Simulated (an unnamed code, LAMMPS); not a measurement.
# A frame of liquid 80P2O5-7Fe2O3-13Na2O (mol %) from 1500 K, run at 300 K (95 atoms) in motion, part 3 of 3

Wanted: a short trajectory of a frame of liquid 80P2O5-7Fe2O3-13Na2O (mol %) from 1500 K, run at 300 K (95 atoms) with its pair distributions.

unnamed code; Kohn-Sham DFT, PBE, PAW (set soft_2), plane waves.

The cell: 24 P, 2 Fe, 4 Na and 65 O. The starting topology of bonds comes from the classical model. The cell was made at 1500 K but the dynamics is set to 300 K: the trajectory isn't one at 1500 K. Without a Hubbard term or exact exchange, open shells on Fe are likely too delocalised. Sampling is at Γ alone, for a cell whose shortest periodic width is 11 Å.

So far, density (g/cm³): step 4 (distances and neighbours late in the run) 2.49.

In doubt: warnings of the run leave room for a lower electronic state (step 3), so energies may not be the lowest and differences between runs may mislead.

**5. Single point at the last frame (continued)**

The levels nearest the highest filled one (over half full), pooled over k-points and spins:

```
level less the highest filled one (eV)  occupation
                                -0.340           1
                                -0.312           1
                                -0.247           1
                                -0.244           1
                               -0.0053           1
                                     0           1
                                 0.434           0
                                 0.481           0
                                 0.550           0
                                 0.636           0
                                 0.772           0
                                 0.780           0
```

Spin density in the ac plane at fractional y = 0.691, with atoms of P and Fe and O within 0.2 Å of it.

Ten even steps from '0' (0.0 e/Å³) to '9' (5.3 e/Å³), each cell a mean:
```
0000000000000000000001200000000
0000000000000000000000000000000
0000000000000000000000000000000
0000000000000000000000000000000
0000000000000000000000000000000
0000000000000000000000000000000
0000000000000000000000000000000
0000000000000000000000000000000
0000000000000000000000000000000
0000000000000000000000000000000
0000000000000000000000000000000
0000000000000000000000000000000
0000000000000000000000000000000
0000000000000000000000000000000
0000000000000000000000000000000
0000000000000000000000000000000
0000000000000000000000000000000
0000000000000000000000000000000
0000000000000000000000000000000
0000000000000000000000000000000
0000022000000000000000000000000
0000299300000000000000000000000
0000155100000000000000000000000
0000000000000000000001100000000
```
Columns run along a (11.0 Å), rows up along c (11.0 Å). Atoms in or near the plane, at fractional coordinates: P at (0.03, 0.36), Fe at (0.19, 0.09), O at (0.35, 0.21), O at (0.12, 0.26), O at (0.89, 0.32), O at (0.30, 0.96), O at (0.25, 0.56).

Valence density in the ac plane at fractional y = 0.691, with atoms of P and Fe and O within 0.2 Å of it. It is the smooth field of the valence electrons, not physical close to the nuclei.

Ten steps, logarithmic in the rise over the least value, from '0' (0 e/Å³) to '9' (19 e/Å³), each cell a mean:
```
0000001367742101100136641000000
0000001357642112221123421000000
0000001134332223432112211000000
0001232111111123331001110000000
0013554211111011110000000000000
0013554211110000000000000000000
0002343211110000000000000000000
0001222221000000001100012221000
0000123432100000012210024543100
0000125664200000012211124553100
3321125775200000011110012331001
6653113553100000000000000100013
6763101111000000000000000000024
5542100000000000000000000000113
3232100000000000000100000123333
2234320000000000012321000257643
3356642001121000023432001367753
2367752113554200012321001245431
1246642125776310001110001122210
0012322124665200000000012221000
0001477522332100000000134542100
0002699731100000000000235652100
0012588632110000000012234431000
0011233345431000000135532110000
```
Columns run along a (11.0 Å), rows up along c (11.0 Å). Atoms in or near the plane, at fractional coordinates: P at (0.03, 0.36), Fe at (0.19, 0.09), O at (0.35, 0.21), O at (0.12, 0.26), O at (0.89, 0.32), O at (0.30, 0.96), O at (0.25, 0.56).

Mean Löwdin charges: Fe +1.58, Na +0.81, O -0.75, P +2.14 e (they miss 1.6 % of the electrons, so they add up to more than the cell's charge). The cell holds a total moment of 10.00 μB; no search proves this magnetic order the lowest. The largest share in the top eV of filled states is O p (96 % of the projected weight), and in the lowest eV of empty states Fe d (80 % of the projected weight).

A closer look about P9, which bears the longest force: 10 atoms, nearest first, numbered in the order of the input, with positions taken from that point.

```
atom      x      y      z  distance (Å)  bonds  Löwdin charge (e)  moment (μB)     Fx     Fy  Fz (eV/Å)
  P9   0.00   0.00   0.00          0.00      4               2.17         0.00   6.86  10.79       3.39
 O90  -0.92  -0.97  -0.22          1.36      1              -0.68         0.00  -5.16  -6.26      -1.21
 O71   1.48  -0.24   0.74          1.67      2              -0.71         0.01  -1.03  -0.87      -1.12
 O95   0.55   0.82  -1.35          1.67      2              -0.67         0.00   0.36   0.02       1.43
 O79  -0.40   1.29   1.04          1.70      2              -0.76         0.00  -0.69  -0.38      -1.61
 O38  -1.82   1.04  -2.20          3.04      1              -0.76         0.01   0.66   1.75       3.87
 P20   2.10  -0.13   2.20          3.04      4               2.16         0.01  -0.51   0.65       1.11
 P15   1.07   2.29  -1.70          3.05      4               2.23         0.00  -1.14   0.69      -0.72
 P21  -1.37   2.57   1.54          3.30      4               2.11         0.00  -0.17  -3.33       1.56
 O85   1.15   0.83   2.99          3.31      2              -0.75         0.12   1.42  -2.00       0.11
```

The column of bonds counts only the pairs O-P within 2.11 Å, O-Na within 2.71 Å, O-Fe within 2.63 Å; other neighbours, such as metal atoms beside each other in a compound, aren't counted, and periodic images can show an atom twice.

**6. Summary of results**

| Property | Result |
| --- | --- |
| mean temperature, second half | 894.3 K |
| temperature swing, second half | 116.4 K |
| slope of the conserved energy against time, by least squares | -1.912 meV/atom/ps |
| free energy per atom | -736.1456 eV/atom |
| pressure | -0.9948 GPa |
| r.m.s. force component | 1.771 eV/Å |
| gap (highest filled to lowest empty level) | 0.4337 eV |
| wall time of the 2 DFT runs | 32 min |

Over the second half of 40 fs the temperature averages 894 K with swings of 116 K r.m.s. The conserved energy stays within 0.71 meV/atom, peak to peak. The mean temperature of 894 K lies well off the 300 K of the input, so the thermostat hasn't yet brought the run to equilibrium. The run spans 0.04 ps, too short for its means to be equilibrium values. Counting bonds to P alone, not to Fe, 46 % of the oxygens join two of these atoms and 54 % one. Between filled and empty levels lie 0.434 eV (at Γ alone); a semilocal functional tends to put such gaps too low. In a disordered cell it changes from sample to sample and from frame to frame. The cell holds a total moment of 10.00 μB; no search proves this magnetic order the lowest.

Caveats: The run was spin polarised, started with 2 parallel moments, ending at 10.0 μB in the cell; that starting order needn't be the real material's, and it bears on forces, charges and levels. With open d shells in the cell, the gap can be one between d levels of these ions, not the gap of the host. The moments were started parallel, whereas the real liquid is a paramagnet at this temperature. The pressure of a single frame lacks the kinetic term, about 0.89 GPa here.

Measured cost of this study's runs, whether or not they are used above (Na4Fe2P24O65, 95 atoms), on shared hosts:

| program | run | level | k-mesh | cutoff | hardware | wall time |
| --- | --- | --- | --- | --- | --- | --- |
| unnamed code | dynamics of 40 steps | PBE, spin-polarised | 1×1×1 | 420 eV | 4 threads of Arm Neoverse V2 | 31 min |
| unnamed code | SCF and DOS | PBE, spin-polarised | 1×1×1 | 420 eV | 4 threads of Arm Neoverse V2 | 79 s |

[Logs are printed without paths, hosts, clocks, repeated set-up lines and the standing remarks that a program may print on its own settings, such as how far it seeks lower states.]

[Hosts, paths, dates, database ids (printed as entryN), source tags and the programs' standing remarks are cut or masked in the printed files.]
